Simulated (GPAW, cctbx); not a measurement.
## Bonding in MnAu as X-rays see it

Question: by how much does bonding change the X-ray structure factors of MnAu, how firmly does DFT give the change, and what does a routine refinement make of it?

The structure was built from the caesium chloride structure type, with a starting volume within about 10 % of a database entry's, and then relaxed; it need not be the stable form. All numbers below are calculated.

## 1. Find the equilibrium geometry

The density hangs on the geometry, so cell and atoms are relaxed first, with the symmetry held. The cutoff is set higher than for the density because stress converges slowly with plane waves.

Settings: GPAW 26.7.0, PBE, 570 eV, 6×6×6 k-points, Fermi–Dirac width 0.1 eV, spin-polarised, BFGS to 0.03 eV/Å.

```text
cell
1.0
     3.078313783    0.000000000    0.000000000
     0.000000000    3.078313783    0.000000000
     0.000000000    0.000000000    3.078313783
Mn Au
1 1
Direct
0.000000000 0.000000000 0.000000000
0.500000000 0.500000000 0.500000000
```

```console
$ OMP_NUM_THREADS=1 mpirun -n 4 gpaw python run.py > gpaw.log
```

```text
BFGS:    0      -12.599926        2.020243
BFGS:    1      -12.739963        1.230478
BFGS:    2      -12.836937        0.261548
BFGS:    3      -12.842638        0.050919
BFGS:    4      -12.842887        0.002088
cell  3.2182 3.2182 3.2182  90.00 90.00 90.00
volume 33.331 A^3, largest force 0.000 eV/A, largest stress 0.02 GPa
```

The cell moved far, while the k-mesh and basis were chosen for the start, so the final shape may be somewhat biased.

After 4 steps the volume has changed by +14.3 % and the energy by -0.243 eV; the largest stress left is 0.02 GPa. It took 54 s on 4 cores of Arm Neoverse N1 (shared host), peak memory 0.8 GiB.

Relaxed structure: Pm-3m (no. 221), a = 3.2182 Å, b = 3.2182 Å, c = 3.2182 Å, α = 90.00°, β = 90.00°, γ = 90.00°.

```csv
atom,mult.,x,y,z
Au1,1,1/2,1/2,1/2
Mn1,1,0,0,0
```

## 2. Density and charge transfer

X-rays see the whole electron density, so the PAW density is rebuilt with its core regions. Subtracting spherical free atoms from the same code cancels the cores and leaves the deformation density Δρ, the part due to bonding.

Settings: PBE, 450 eV, 7×7×7 k-points, Fermi–Dirac width 0.1 eV, spin-polarised; primitive cell of 2 atoms.

```console
$ OMP_NUM_THREADS=1 mpirun -n 4 gpaw python run.py > gpaw.log
```

```text
|iter:   1|       0s |  -14.494325 | +0.02 |       |  +4.0039|
|iter:   2|       0s |  -13.502329 | -1.83 | -0.88 |  +3.9846|
|iter:   3|       1s |  -12.906778 | -2.10 | -1.08 |  +3.9870|
...
|iter:   9|       4s |  -12.812839c| -5.75 | -3.12 |  +4.2191|
|iter:  10|       5s |  -12.812828c| -6.89 | -3.69 |  +4.2204|
|iter:  11|       5s |  -12.812820c| -7.76c| -4.27c|  +4.2206|
```

```text
grid (32, 32, 32)  electrons 104.000  moved by bonding 0.439 e
deformation density beyond 0.5 A of the nuclei: max 0.100, min -0.197 e/A^3
atom        x       y       z   Voronoi charge  moment
Au1    0.5000  0.5000  0.5000      0.093       0.10
Mn2    0.0000  0.0000  0.0000     -0.093       3.87
mean inner potential of superposed free atoms 25.506 V
total magnetic moment 4.221 muB
```

Deformation density in a plane through the shortest contact of the Au atom at the origin, in 0.01 e/Å³ (clipped at ±99); x from -1.6 to 4.4 Å, y from 2.4 down to -2.4 Å:

```text
  . -14   0   2  -1   7   .   .   2   1   3  -4 -17   .   . -13
 -8  -4   2   2   0  -1   5  -1  -4   0   2   0  -9 -18  -8  -4
 -1   1   3   3   2   1   0  -2  -2   0   1   2   2  -1  -1   1
  2   3   3   2   2   3   2   1   0  -1  -1   1   2   3   2   3
  2   3   0  -4  -9  -6   0   2   1  -2  -5  -1  -1   0   2   2
  1   2  -5  -6   . -17  -6   2   1  -3   2   .   7  -2   2   2
  2   2 -10   .   .   . -10   2   2   0   .   .   .   0   2   2
  1   2  -6 -17   .  -6  -5   2   2  -2   7   .   2  -3   1   2
  1   2   1  -6  -9  -4   0   3   2   0  -1  -1  -5  -2   1   2
  0   1   2   3   2   2   3   3   2   3   2   1  -1  -1   0   1
 -2  -2   0   1   2   3   3   1  -1  -1   2   2   1   0  -2  -2
 -4  -1   5  -1   0   2   2  -4  -8 -18  -9   0   2   0  -5  -1
  1   .   .   7  -1   2   0 -13   .   . -17  -3   3   0   2   .
```

Atoms in or within 0.15 Å of the plane: Au (0.0, 0.0), Mn (2.8, 0.0) Å. Dots mark points within about 0.45 Å of a nucleus; large values next to them are atomic features.

Mn gains most (-0.09 e) and Au loses most (+0.09 e), which isn't the order of electronegativity: valence and coordination count too, and Voronoi cells cut space at the midplane whatever the atoms' sizes. Along the shortest contact from the Au atom at the map's origin, Au–Mn at 2.79 Å, Δρ is +0.03 e/Å³ at the midpoint; the highest value on the line, +0.10, lies at the edge of the range, 0.5 Å from Mn, and is an atomic rather than a bond feature: little piles up between the atoms, as is usual in a metallic crystal, which this run finds. At the midpoints of other shortest contacts it is +0.03 (Au–Au, 3.22 Å) and -0.01 (Mn–Mn, 3.22 Å) e/Å³. Point values carry grid noise of about 0.01 e/Å³. The cell's moment is 4.22 μB; the largest inside an atomic sphere is 3.87 μB. The run needed 11 iterations, 13 s.

## 3. Structure factors

The Fourier components of Δρ, added to those of the free atoms, give the static X-ray structure factors; the Mott–Bethe relation turns them into the Fourier components V of the potential that fast electrons feel.

```text
static structure factors of the conventional cell: F in electrons, V (Mott-Bethe) in volts
   h  k  l      d  |F| table  |F| free   |F| DFT   change   |V| free  |V| DFT  change %
   0  1  0  3.2182    50.376    50.349    50.144   -0.205     5.200    5.492      5.6
   0  1  1  2.2756    84.004    83.870    83.697   -0.173    14.335   14.458      0.9
   1  1  1  1.8580    44.982    45.011    44.819   -0.192     4.268    4.359      2.1
   0  2  0  1.6091    74.112    73.983    73.950   -0.033    10.688   10.700      0.1
   0  2  1  1.4392    41.625    41.601    41.560   -0.041     3.532    3.544      0.3
   1  2  1  1.3138    67.361    67.299    67.386    0.087     8.712    8.691     -0.2
   0  2  2  1.1378    62.309    62.311    62.393    0.082     7.422    7.407     -0.2
   1  2  2  1.0727    37.183    37.186    37.200    0.014     2.661    2.659     -0.1
   0  3  0  1.0727    37.183    37.186    37.255    0.069     2.661    2.650     -0.4
   0  3  1  1.0177    58.354    58.391    58.440    0.050     6.496    6.489     -0.1
   1  3  1  0.9703    35.554    35.549    35.593    0.044     2.389    2.383     -0.2
   2  2  2  0.9290    55.157    55.198    55.215    0.017     5.792    5.790     -0.0
```

The largest X-ray change is -0.20 e on 010, 0.4 % of |F|. For electrons V goes as (Z − F)/g², so a change of F counts against Z − F, which is small at low angle and wherever the atoms' terms cancel: |V| of 010 moves by +5.6 % (5.20 to 5.49 V) against -0.4 % in |F|. The last three rows change by 0.05 e or less, against 0.20 e at the top: the effect is concentrated at low angle. The tabulated Hartree–Fock atoms differ from the free DFT atoms by up to 0.13 e, so the choice of reference atom matters too.

## 4. Which functional?

The same geometry is run with other functionals, to see whether the bonding signal is larger than the spread between approximations. Free atoms are LDA for LDA and PBE otherwise; meta-GGAs and hybrids keep PBE cores. Any other changed setting is in the row's label.

| run | ΔF 010 (e) | ΔF 111 (e) | ΔF 011 (e) | q(Mn) (e) | moved (e) | time |
| --- | --- | --- | --- | --- | --- | --- |
| PBE | -0.205 | -0.192 | -0.173 | -0.093 | 0.439 | 13 s |
| LDA | -0.212 | -0.188 | -0.169 | -0.100 | 0.423 | 12 s |
| revPBE | -0.198 | -0.194 | -0.168 | -0.085 | 0.439 | 13 s |
| r2SCAN | -0.156 | -0.206 | -0.147 | -0.035 | 0.450 | 21 s |
| PBE 300 eV | -0.204 | -0.192 | -0.175 | -0.092 | 0.441 | 11 s |
| PBE 650 eV | -0.205 | -0.192 | -0.173 | -0.093 | 0.436 | 17 s |
| PBE 3×3×3 | -0.246 | -0.197 | -0.131 | -0.134 | 0.434 | 9.5 s |
| PBE width 1.2 (unsound) | -0.297 | -0.154 | -0.180 | -0.199 | 0.429 | 14 s |

At the base's settings ΔF(010) spans -0.212 to -0.156 e, a spread of 27 % of the PBE value; over the three listed reflections the spread is at most 27 %, so the sign holds and the size hangs on the functional. The magnetic state differs between the runs (cell moments PBE 4.22, LDA 4.11, revPBE 4.25, r2SCAN 4.34, PBE 300 eV 4.22, PBE 650 eV 4.22, PBE 3×3×3 3.51 μB), and that enters the spread. The run marked unsound (smearing far too wide) misses ΔF(010) by 0.092 e. Times are from shared hosts.

## 5. Refining ordinary atoms against data with bonding

Routine crystallography fits spherical atoms. To see the bias, intensities are simulated from tabulated atoms plus the DFT change ΔF, so that bonding alone can misfit (2108 reflections of the full sphere, merged to the counts below, to 0.4 Å, 1.5 % proportional noise plus counting noise, assumed isotropic U as listed, Δρ smeared by the mean U) and refined with cctbx over different ranges.

| range | data | R1 | GooF | U Au1 (true 0.0037) | U Mn1 (true 0.0058) | largest shift (Å) | Δρ max, min (e/Å³) |
| --- | --- | --- | --- | --- | --- | --- | --- |
| all data | 79 | 0.0019 | 0.94 | 0.0037 | 0.0058 | 0.0000 | 0.20, -0.40 |
| low resolution, d > 0.84 | 14 | 0.0022 | 1.02 | 0.0036 | 0.0057 | 0.0000 | 0.13, -0.14 |
| high order, d < 0.75 | 60 | 0.0016 | 0.88 | 0.0037 | 0.0058 | 0.0000 | 0.15, -0.31 |
| occupancies free, d > 0.7 | 22 | 0.0022 | 1.05 | 0.0037 | 0.0062 | 0.0000 | 0.17, -0.24 |

With all data GooF is 0.94, so at this noise the bonding hardly shows; the top residual peak, near noise level, lies 1.67 Å from Au and 1.67 Å from Au, between them. No U is off by more than 3 s.u. at low resolution. Symmetry fixes every coordinate, so the shifts are zero by construction. With Au1 held at 1 and the scale free, the other occupancies refine to Mn1 1.007(0.004), within three s.u. of full.

## 6. Answer

Bonding moves 0.44 e in the primitive cell of MnAu and changes the structure factors of the conventional cell in the table above by at most 0.20 e (010, 0.4 %), and among reflections above 2 % of the strongest by up to 0.4 % (111). The shortest bond, Au–Mn, has Δρ = +0.03 e/Å³ at its midpoint, with no localised bond charge. At the base's settings ΔF(010) spans -0.212 to -0.156 e, a spread of 27 % of the PBE value; over the three listed reflections the spread is at most 27 %, so the sign holds and the size hangs on the functional. With all data GooF is 0.94, so at this noise the bonding hardly shows. Limits: static density, frozen cores, no spin–orbit coupling; a ferromagnetic start is the only order tried, and the real ground state may be antiferromagnetic or insulating.

[Outputs are excerpts: Python notices, other lines and further rows are left out; steps that failed or that the build refused (PBEsol, TPSS) are not shown.]

[Logs are printed without paths, hosts, clocks, repeated set-up lines and the standing remarks that a program may print on its own settings, such as how far it seeks lower states.]
